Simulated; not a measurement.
# Calculated records

```json
{"subject": "WSeS monolayer, Janus: the cell at rest", "lattice_ang": [[3.207, -0.0, 0.0], [-1.6035, 2.7773, -0.0], [0.0, -0.0, 30.4]], "atoms": [["W", 0.3333, 0.6667, 0.3297], ["S", 0.6667, 0.3333, 0.3802], ["Se", 0.6667, 0.3333, 0.2736]], "method": "DFT PBEsol, scalar-relativistic, plane waves, PAW", "program": "unnamed code", "settings_of_one_run": "cutoff 420 eV, 12×12×1 k-mesh, fixed occupations", "cost": "4 runs, 26 s in all on 8 threads of Arm Neoverse V1, shared host (the runs of this entry)", "notes": "Values taken over the cell’s volume include its vacuum. Spin-orbit coupling is left out, which can matter for the heavy elements here. The starting cell was built on a prototype and not taken from a measurement.", "results": {"space_group_after_relaxation_within_0p01_a": "P3m1", "lattice_constant_a": "3.207 Å", "lattice_constant_b": "3.207 Å", "area_per_atom": "2.97 Å²", "gap_on_the_k_mesh": "1.83 eV"}}
```

[Logs are printed without paths, hosts, clocks, repeated set-up lines and the standing remarks that a program may print on its own settings, such as how far it seeks lower states.]

[Hosts, paths, dates, database ids (printed as entryN), source tags and the programs' standing remarks are cut or masked in the printed files.]
